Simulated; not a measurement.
**Simulated STM of Ti2NCl2 MXene, 2 layers, AA**

What would an STM show on Ti2NCl2 MXene, 2 layers, AA at several biases?

Program: an electronic-structure code. Level of theory: plane-wave DFT, PBE-D3(BJ), built-in PAW, in the first sound run; inputs show where later runs differ. Results are calculated unless marked as measured.

## Step 1: Set-up

The cell holds 10 atoms: 4 Cl, 4 Ti and 2 N. Cell: a = 3.029 Å, b = 3.029 Å, c = 60.601 Å, α = 90.0°, β = 90.0°, γ = 120.0°. Vacuum lies along c.

## Step 2: Relaxing the slab

The starting cell is a guess, so the in-plane lattice and the atoms are relaxed first, with the slab cut off from its images along the normal.

input.yaml reads:

```yaml
crystal:
  lattice:
    - [3.02874, 0.0, 0.0]
    - [-1.51437, 2.6229657815, 0.0]
    - [0.0, 0.0, 60.6013324684]
  atoms:
    - { symbol: Cl, position: [0.3333333333, 0.6666666667, 0.37787948] }
    - { symbol: Ti, position: [0.6666666667, 0.3333333333, 0.406431212], spin: 1.0 }
    - { symbol: "N", position: [0.0, 0.0, 0.4261512423] }
    - { symbol: Ti, position: [0.3333333333, 0.6666666667, 0.4458712726], spin: 1.0 }
    - { symbol: Cl, position: [0.6666666667, 0.3333333333, 0.4744230046] }
    - { symbol: Cl, position: [0.3333333333, 0.6666666667, 0.5255769954] }
    - { symbol: Ti, position: [0.6666666667, 0.3333333333, 0.5541287274], spin: -1.0 }
    - { symbol: "N", position: [0.0, 0.0, 0.5738487577] }
    - { symbol: Ti, position: [0.3333333333, 0.6666666667, 0.593568788], spin: -1.0 }
    - { symbol: Cl, position: [0.6666666667, 0.3333333333, 0.62212052] }
  periodic: [true, true, false]
magnetization:
  spin_polarized: true
kpoints:
  mp_grid: { grid: [10, 10, 1] }
hamiltonian:
  xc: pbe
  dispersion: d3bj
scf:
  occupations: { method: fermi_dirac, width: 0.05 }
  convergence: { dr2_threshold: 1.0e-09 }
relax:
  f_tol: 0.015
  max_steps: 90
  cell: {}
output:
  write_potential: true
  write_density: true
  volumetric_format: npy
```

On the command line:

```console
> dft run input.yaml --threads 4 --pin off --max-ram 6144MiB --backend cpu --events-out ev --progress --plain --runs-dir out
```

Numbers of over 12 decimals in the logs are rounded to 6 here.

The log of the run:

```text
Warning: relax.cell: scf.convergence.dr2_threshold = 1e-9 eV is looser than the 1.6257358084e-10 eV advised for a relaxation that steers and ends on the stress (1e-10 eV for each atom of the cell: 10, times the square of relax.cell.stress_2d_tol = 0.05 N/m over 24.8 Å (the atoms' height at the walk's start and 5 Å past either face), 2.016e-2 GPa, over a crystal's default 0.05). What an SCF threshold leaves in a stress goes as its square root, and in the free energy as the threshold itself, and one threshold admits the most on a small cell: [figures from the program's tests cut] Set scf.convergence.dr2_threshold to 1.6257358084e-10 eV or tighter. [rest of the remark cut]
Engine: dft, aarch64-unknown-linux-gnu
Pseudopotentials: kind: paw
Pseudopotential: Cl, paw, valence charge 7, recommended cutoff 420 eV (normal), Cl.paw
Pseudopotential: Ti, paw, valence charge 12, recommended cutoff 420 eV (normal), Ti.paw
Pseudopotential: N, paw, valence charge 5, recommended cutoff 420 eV (normal), N.paw
Functional definition: PBE
  parameter kappa = 0.804
  parameter beta = 0.066725
  exchange = pbe_x(kappa = kappa, mu = beta*pi^2/3)
  correlation = pbe_c(beta = beta)
Crystal: 10 atoms, lattice volume = 481.434 Å³
Basis set: ecut = 420 eV, 9287 PW (Γ), exchange–correlation on 48×48×864 points (8 copies of the dense FFT grid, shifted against one another)
Bands: 55, of which v1, the nominal top of the filled ones, is band 43 counted from 1 (42 counted from 0)
Symmetry: 6 space group operations
Space group: P3m1 (ITA 156), of the structure as read, at distance tolerance 7.8e-5 Å
Magnetic group: BNS 164.87 (UNI 1317), of the structure as read, at distance tolerance 7.8e-5 Å
k-points: 14 of 100 (time reversal used)
Non-local potential: Cl, projectors of the file, l = 0: 2, l = 1: 2, l = 2: 2
Non-local potential: Ti, projectors of the file, l = 0: 3, l = 1: 2, l = 2: 3, l = 3: 1
Non-local potential: N, projectors of the file, l = 0: 2, l = 1: 2, l = 2: 1
PAW form: soft (Blöchl's): semilocal exchange-correlation on the pseudo side does not see the compensation charge
PAW one-centre angular grid: Cl, 110 points (default); XC on 64 Gauss nodes
PAW one-centre angular grid: Ti, 590 points (default); XC on 64 Gauss nodes
PAW one-centre angular grid: N, 110 points (default); XC on 64 Gauss nodes
Initial density: superposition of atomic densities (neutral atoms: chi_scale 0, normalization atom)
Starting moments: Σ|m| = 4 μB on 4 of 10 sites
Starting magnetic order: antiferromagnet; an inversion exchanges its spin sublattices: spin-degenerate at every k-point
Initial wavefunctions: pseudopotential atomic-orbital guess
Functional: x = pbe(κ = 0.804, μ = 0.219515), c = pbe(β = 0.066725)
SCF iter   1: F=—  HF=-15110.526387 eV  |F-HF|=—  |Δ(HF+E_count)|=         —  Δρ=3.15e-2 (↑3.15e-2 ↓3.15e-2)  dr2=3.48e1  dr2_m=5.55e-1  M=-0.001 μB ∫|m|=2.191 μB  β_m=0.30  ethr=3.10e-3  ⟨swp⟩=11.0  Hψ=9464  notcnv=0
Mixer restart at iter 1: flushing history
preconditioner: auto → LDOS  [metal: Δε(μ)=0.030 eV  Ē_g=9.950 eV  σ=0.050 eV  W_gap=0.14  n_scr=38 (ndim 8)  ℏωp=12.4 eV  f_vac=0.698  D(μ)=5.16/eV (n_scr^D=26)]
spin=Collinear: LDOS preconditioning applied to the charge; magnetization (m = ρ↑ − ρ↓) channel mixes plain (no charge-response kernel on spin).
SCF iter   2: F=—  HF=-15106.444648 eV  |F-HF|=—  |Δ(HF+E_count)|=    4.08e0  Δρ=2.20e-2 (↑2.20e-2 ↓2.20e-2)  dr2=1.55e1  dr2_m=3.54e-1  M=-0.000 μB ∫|m|=1.920 μB  β_m=0.56  ethr=3.10e-3  ⟨swp⟩=3.3  Hψ=3237  notcnv=0  defer=54
SCF iter   3: F=—  HF=-15103.233562 eV  |F-HF|=—  |Δ(HF+E_count)|=    3.21e0  Δρ=5.43e-3 (↑5.39e-3 ↓5.43e-3)  dr2=1.87e-1  dr2_m=7.36e-2  M=0.001 μB ∫|m|=1.128 μB  β_m=0.56  ethr=3.10e-3  ⟨swp⟩=4.2  Hψ=3788  notcnv=0  defer=40
SCF iter   4: F=—  HF=-15103.442309 eV  |F-HF|=—  |Δ(HF+E_count)|=         —  Δρ=5.60e-3 (↑5.60e-3 ↓5.60e-3)  dr2=2.34e-2  dr2_m=1.31e-1  M=0.001 μB ∫|m|=0.385 μB  β_m=0.56  ethr=2.18e-4  ⟨swp⟩=4.9  Hψ=3917  notcnv=0  defer=28
SCF iter   5: F=—  HF=-15103.438919 eV  |F-HF|=—  |Δ(HF+E_count)|=   3.39e-3  Δρ=2.79e-3 (↑2.79e-3 ↓2.78e-3)  dr2=1.89e-3  dr2_m=3.30e-2  M=0.000 μB ∫|m|=0.224 μB  β_m=0.78  ethr=2.73e-5  ⟨swp⟩=3.8  Hψ=3640  notcnv=0  defer=28
SCF iter   6: F=—  HF=-15103.442983 eV  |F-HF|=—  |Δ(HF+E_count)|=   4.06e-3  Δρ=3.96e-4 (↑3.83e-4 ↓3.96e-4)  dr2=1.25e-3  dr2_m=4.29e-4  M=0.000 μB ∫|m|=0.040 μB  β_m=0.79  ethr=2.20e-6  ⟨swp⟩=4.8  Hψ=4034  notcnv=0  defer=33
SCF iter   7: F=—  HF=-15103.442915 eV  |F-HF|=—  |Δ(HF+E_count)|=   6.76e-5  Δρ=1.30e-4 (↑1.30e-4 ↓1.25e-4)  dr2=1.11e-4  dr2_m=4.79e-5  M=0.000 μB ∫|m|=0.014 μB  β_m=0.78  ethr=1.46e-6  ⟨swp⟩=2.9  Hψ=3166  notcnv=0  defer=35
SCF iter   8: F=—  HF=-15103.442943 eV  |F-HF|=—  |Δ(HF+E_count)|=   2.79e-5  Δρ=3.17e-5 (↑3.04e-5 ↓3.17e-5)  dr2=3.72e-6  dr2_m=3.49e-6  M=0.000 μB ∫|m|=0.003 μB  β_m=0.81  ethr=1.29e-7  ⟨swp⟩=3.8  Hψ=3793  notcnv=0  defer=33
SCF iter   9: F=—  HF=-15103.442938 eV  |F-HF|=—  |Δ(HF+E_count)|=   5.15e-6  Δρ=9.84e-6 (↑9.84e-6 ↓8.98e-6)  dr2=1.21e-6  dr2_m=2.27e-7  M=0.000 μB ∫|m|=0.000 μB  β_m=0.78  ethr=4.32e-9  ⟨swp⟩=3.5  Hψ=3584  notcnv=0  defer=33
SCF iter  10: F=—  HF=-15103.442938 eV  |F-HF|=—  |Δ(HF+E_count)|=   6.47e-8  Δρ=3.62e-6 (↑3.62e-6 ↓3.49e-6)  dr2=2.47e-7  dr2_m=1.79e-8  M=0.000 μB ∫|m|=0.000 μB  β_m=0.70  ethr=1.41e-9  ⟨swp⟩=3.2  Hψ=3165  notcnv=0  defer=33
SCF iter  11: F=—  HF=-15103.442938 eV  |F-HF|=—  |Δ(HF+E_count)|=   6.96e-8  Δρ=7.41e-7 (↑7.33e-7 ↓7.41e-7)  dr2=5.58e-9  dr2_m=9.27e-10  M=0.000 μB ∫|m|=0.000 μB  β_m=0.78  ethr=2.87e-10  ⟨swp⟩=3.2  Hψ=3288  notcnv=0  defer=33
SCF iter  12: F=—  HF=-15103.442938 eV  |F-HF|=—  |Δ(HF+E_count)|=   7.08e-8  Δρ=2.76e-7 (↑2.76e-7 ↓2.76e-7)  dr2=6.70e-10  dr2_m=1.09e-10  M=0.000 μB ∫|m|=0.000 μB  β_m=0.83  ethr=6.49e-12  ⟨swp⟩=3.7  Hψ=3809  notcnv=0  defer=33
SCF iter  13: F=-15103.442938 eV  HF=-15103.442938 eV  |F-HF|=9.31e-10  |Δ(HF+E_count)|=   1.40e-8  Δρ=7.99e-8 (↑7.17e-8 ↓7.99e-8)  dr2=7.98e-11  dr2_m=8.73e-12  M=0.000 μB ∫|m|=0.000 μB  ethr=1.00e-12  ⟨swp⟩=8.2  Hψ=11540  notcnv=0
WARN: the starting moments were not kept: the SCF closed with an absolute magnetisation of 6.4e-6 μB, where they sum to 4 μB in size (4 sites). That is at most 0.1 of that sum. Measured as dr2_m measures the in/out step, that magnetisation stands 3.3e-12 eV from none, at or under the dr2_threshold of 1.0e-9 eV: it is no larger than a step whose dr2_m would equal this threshold. The system may hold no moment; this SCF [...]
SCF 1 converged in 13 iterations: F = -15103.442938 eV  dr2 = 7.98e-11
[...]
relax step   9: F+E_penalty+E_count = -15104.57001684 eV  Δ(F+E_penalty+E_count) = +2.940e-5 eV  max|allowed force component| = 7.722e-4 eV/Å  Δτ_max = 0.0022 Å  P = -0.005 N/m  Ω = 537.089 Å³  energy of the carried Pulay correction = -2.855e-4 eV  fix = [c, alpha, beta]  reactions: c -0.000 N/m  (11 SCF iters, accepted)
iter 1 solved again at ethr=1.02e-7 eV; its pass at ethr=3.10e-3 eV (dr2=8.80e-5 eV) is discarded
SCF iter   1: F=—  HF=-15104.569648 eV  |F-HF|=—  |Δ(HF+E_count)|=         —  Δρ=1.14e-5 (↑1.14e-5 ↓1.14e-5)  dr2=7.86e-8  dr2_m=1.56e-12  M=-0.000 μB ∫|m|=0.000 μB  β_m=0.65  ethr=1.02e-7  ⟨swp⟩=7.4  Hψ=16122  notcnv=0
preconditioner: auto → Resta (q_TF=auto, 2.010 Å⁻¹)  ε∞=2.7  [insulator: Δε(μ)=0.199 eV  Ē_g=8.953 eV  σ=0.050 eV  W_gap=0.60  n_scr=38 (ndim 8)  ℏωp=11.8 eV  f_vac=0.717  D(μ)=3.33/eV (n_scr^D=20)  ε∞_Penn≈2.7  vacuum switching on, ρ_ref=5.8e-3 e/Å³]
spin=Collinear: Resta preconditioning applied to the charge; magnetization (m = ρ↑ − ρ↓) channel mixes plain (no charge-response kernel on spin).
SCF iter   2: F=—  HF=-15104.570150 eV  |F-HF|=—  |Δ(HF+E_count)|=   5.02e-4  Δρ=4.14e-6 (↑4.14e-6 ↓4.14e-6)  dr2=5.35e-8  dr2_m=6.51e-13  M=-0.000 μB ∫|m|=0.000 μB  β_m=0.50  ethr=9.13e-11  ⟨swp⟩=5.8  Hψ=5314  notcnv=0
SCF iter   3: F=—  HF=-15104.570218 eV  |F-HF|=—  |Δ(HF+E_count)|=   6.82e-5  Δρ=2.65e-6 (↑2.64e-6 ↓2.65e-6)  dr2=3.16e-7  dr2_m=3.81e-13  M=-0.000 μB ∫|m|=0.000 μB  β_m=0.40  ethr=6.22e-11  ⟨swp⟩=2.7  Hψ=2358  notcnv=0  recentre
SCF iter   4: F=—  HF=-15104.570262 eV  |F-HF|=—  |Δ(HF+E_count)|=   4.37e-5  Δρ=1.59e-6 (↑1.59e-6 ↓1.59e-6)  dr2=2.90e-7  dr2_m=2.50e-13  M=-0.000 μB ∫|m|=0.000 μB  β_m=0.30  ethr=6.22e-11  ⟨swp⟩=3.0  Hψ=2534  notcnv=0
SCF iter   5: F=—  HF=-15104.570302 eV  |F-HF|=—  |Δ(HF+E_count)|=   3.99e-5  Δρ=1.67e-7 (↑1.67e-7 ↓1.67e-7)  dr2=6.66e-10  dr2_m=1.08e-13  M=-0.000 μB ∫|m|=0.000 μB  β_m=0.33  ethr=6.22e-11  ⟨swp⟩=2.2  Hψ=2272  notcnv=0
SCF iter   6: F=-15104.570303 eV  HF=-15104.570303 eV  |F-HF|=1.64e-7  |Δ(HF+E_count)|=   9.78e-7  Δρ=1.12e-7 (↑1.12e-7 ↓1.12e-7)  dr2=5.52e-10  dr2_m=4.24e-14  M=-0.000 μB ∫|m|=0.000 μB  ethr=1.00e-12  ⟨swp⟩=13.5  Hψ=12933  notcnv=0
the starting moments were not kept: the SCF closed with an absolute magnetisation of 5.9e-7 μB, where they sum to 4 μB in size (4 sites). That is at most 0.1 of that sum. Measured as dr2_m measures the in/out step, that magnetisation stands 4.2e-14 eV from none, at or under the dr2_threshold of 1.0e-9 eV: it is no larger than a step whose dr2_m would equal this threshold.
SCF 10 converged in 6 iterations: F = -15104.570303 eV  dr2 = 5.52e-10
relax step  10: F+E_penalty+E_count = -15104.57030282 eV  Δ(F+E_penalty+E_count) = -2.860e-4 eV  max|allowed force component| = 7.617e-4 eV/Å  Δτ_max = 0.0000 Å  P = -0.005 N/m  Ω = 537.089 Å³  fix = [c, alpha, beta]  reactions: c -0.000 N/m  stress off target by 4.84e-3 N/m on what of the cell is left free  SCF on the basis re-selected at this cell (its energy is not comparable with the rows above)  (6 SCF iters)
basis re-selected at this cell: Δ(F+E_penalty+E_count) = -2.860e-4 eV, ΔP = +0.000 N/m vs the last step (what re-selecting the basis moved, of the pressure what is left beyond the Pulay correction that the steps carried, after the strain that the cell walked since its last selection, with what the two solves' SCF thresholds leave and, on support functions, any second-order correction that the steps lacked; it is no m [...]
WARN: The input density's exchange-correlation potential varies sharply where the density is thin. Do not read a vacuum level from v_tot or v_xc, or from such a field of the output density. On a cell that repeats whose density bears no net charge and no dipole along the vacuum's axis use v_es (v_loc + v_h of the components); under efield.dipole_correction with no amplitude use v_es + v_field, which holds any external [...]
SCF converged after 6 iterations
Magnetization: -0.0000 μB (43.0000 up, 43.0000 down)
Absolute magnetization: 0.0000 μB (∫|ρ↑−ρ↓|, with the PAW one-centre terms)
Spin contamination: 0.0000 ħ² per cell (⟨S²⟩ above its minimum at these occupations)
Per-site moments (μB) at R_I (Å): [(-6.181781201583915e-9, 1.030029), (-2.3736704176177947e-8, 0.869296), (4.8352998226087284e-8, 0.869296), (-1.1831667667389435e-7, 0.869641), (4.216213976361301e-9, 1.028033), (-4.417745153058741e-9, 1.028033), (1.2593767968725757e-7, 0.869641), (-4.462974682480812e-8, 0.869295), (-7.3811589271398565e-9, 0.869295), (4.973807394962243e-9, 1.030029)]
Free energy (F): -15104.570303 eV
Harris-Foulkes:  -15104.570303 eV  (|F-HF|=1.64e-7)
Internal energy: -15104.542629 eV  (E = F + TS)
E sigma→0 (E₀):  -15104.556466 eV
Entropy (-TS):   -0.027673 eV (-2.767 meV/atom)
Fermi energy:    -4.337369 eV
--- Per-component energies (eV) ---
  E_band       = -2040.261318
  E_kinetic    = 2011.650138
  E_local      = -753226.830190  (includes V_loc(G=0)·N_el)
  E_nonlocal   = 235.361152
  E_hartree    = 375394.041772
  E_xc         = -946.706096
  E_vxc        = -1140.098029  (∫ρ·V_xc dr)
  E_paw        = -7081.785447  (= ΣΔE_a)
  E_vpaw       = -708.435409  (= ΣTr[D̂ρ^β])
  E_aug_tail   = 0.000950  (compensation charges beyond the density's cutoff)
  E_ewald      = 368513.174516
  E_disp       = -3.449426  (pairwise vdW)
  E_smearing   = -0.027673  (= −TS)
  E_closure    = 0.000000  (closes the sum)
  Σ components = -15104.570303   (vs F -15104.570303, Δ=0.00e0)
--- Forces (eV/Å), atoms counted from 1 ---
  atom   1  Cl     0.00000000    -0.00000000     0.00025375
  atom   2  Ti    -0.00000000     0.00000000    -0.00015689
  atom   3  N      0.00000000    -0.00000000    -0.00013750
  atom   4  Ti     0.00000000    -0.00000000     0.00076211
  atom   5  Cl    -0.00000000     0.00000000    -0.00009206
  atom   6  Cl     0.00000000    -0.00000000     0.00009115
  atom   7  Ti    -0.00000000     0.00000000    -0.00075820
  atom   8  N     -0.00000000     0.00000000     0.00013859
  atom   9  Ti     0.00000000    -0.00000000     0.00015657
  atom  10  Cl    -0.00000000     0.00000000    -0.00025329
  max |Σ_I F_I| component: 4.24e-6 eV/Å
--- 2D stress c σ (N/m, compression-positive) ---
       -0.004845       0.000000       0.000000
       -0.000000      -0.004845      -0.000000
        0.000000      -0.000000      -0.000000
  P = ½ c Tr σ = -0.0048 N/m
--- Band table (eV; the first three rows and the last of 28) ---
  k-point 0 ↑: bands = [... 39 lower, -7.1998, -5.0279, -5.0279, -5.0267, -5.0267, -3.8733, -3.8542, -3.0692, ... 8 higher]
  k-point 1 ↑: bands = [... 39 lower, -7.3940, -5.1540, -5.1480, -4.8366, -4.8329, -3.8747, -3.8467, -3.2547, ... 8 higher]
  k-point 2 ↑: bands = [... 39 lower, -7.7594, -5.5944, -5.5605, -4.4077, -4.4004, -3.8813, -3.8268, -3.2882, ... 8 higher]
  k-point 13 ↓: bands = [... 39 lower, -8.8262, -4.7110, -4.6816, -4.5080, -4.4447, -3.7687, -3.7629, -2.5763, ... 8 higher]
  the weakly bound empty levels are not read free of the cell's end (no_gap_told)
--- Relaxed structure (8 steps of the walk, 8 accepted, 2 SCFs on fresh bases) ---
  F+E_penalty+E_count = -15104.57030282 eV   max|allowed force component| = 7.617e-4 eV/Å   (the final SCF, on the basis selected at the relaxed cell)
  cell:  # Å, volume = 537.0892 Å³
    - [3.199019, 6.3015863773562135e-18, 0]
    - [-1.599509, 2.770432, 0]
    - [0, 0, 60.6013324684]
  atoms:
    - { symbol: Cl, position: [0.333333, 0.666667, 0.386005] }
    - { symbol: Ti, position: [0.666667, 0.333333, 0.413734] }
    - { symbol: N, position: [3.2052904624893837e-18, 0, 0.430480] }
    - { symbol: Ti, position: [0.333333, 0.666667, 0.447254] }
    - { symbol: Cl, position: [0.666667, 0.333333, 0.474865] }
    - { symbol: Cl, position: [0.333333, 0.666667, 0.525135] }
    - { symbol: Ti, position: [0.666667, 0.333333, 0.552746] }
    - { symbol: N, position: [-3.205289949056531e-18, 0, 0.569520] }
    - { symbol: Ti, position: [0.333333, 0.666667, 0.586266] }
    - { symbol: Cl, position: [0.666667, 0.333333, 0.613995] }
```

Wall time 4.7 min (4 threads of Arm Neoverse V2, shared host); peak memory 1.5 GiB.

Relaxation path:

| step | energy less that of the first step (eV) | largest force component (eV/Å) | volume (Å³) |
| --- | --- | --- | --- |
| 1 | 0.0000 | 1.7080 | 481.43 |
| 2 | -1.0309 | 0.4286 | 524.71 |
| 3 | -1.0827 | 0.3500 | 537.88 |
| 4 | -1.1006 | 0.0812 | 536.37 |
| 5 | -1.1012 | 0.0551 | 535.75 |
| 6 | -1.1015 | 0.0016 | 535.85 |
| 7* | -1.1270 | 0.0012 | 535.85 |
| 8 | -1.1271 | 0.0044 | 536.92 |
| 9 | -1.1271 | 0.0008 | 537.09 |
| 10* | -1.1274 | 0.0008 | 537.09 |

Relaxation steps marked * repeat the geometry before them on a plane-wave basis chosen anew for their cell, so energy and pressure can jump there.

Forces are held to the 6 operations that the run works with; a distortion that breaks them can't arise in this run.

```
cell as run  before  after  change
      a (Å)   3.029  3.199  +5.6 %
      b (Å)   3.029  3.199  +5.6 %
```

The atoms that moved most (Å, along periodic axes as changes of fractional coordinates times the final cell, across vacuum about the mean position):

```
atom     dx     dy      dz  length
Cl10  0.000  0.000  -0.492   0.492
 Cl1  0.000  0.000   0.492   0.492
 Ti9  0.000  0.000  -0.443   0.443
 Ti2  0.000  0.000   0.443   0.443
  N3  0.000  0.000   0.262   0.262
  N8  0.000  0.000  -0.262   0.262
 Ti4  0.000  0.000   0.084   0.084
 Ti7  0.000  0.000  -0.084   0.084
```

Numbers from this step:

| Property | Result |
| --- | --- |
| energy at zero smearing | -15104.5565 eV |

The lattice constant a goes from 3.029 to 3.199 Å.

(Continued in part 2 of 3.)

[Logs are printed without paths, hosts, clocks, repeated set-up lines and the standing remarks that a program may print on its own settings, such as how far it seeks lower states.]

[Hosts, paths, dates, database ids (printed as entryN), source tags and the programs' standing remarks are cut or masked in the printed files.]
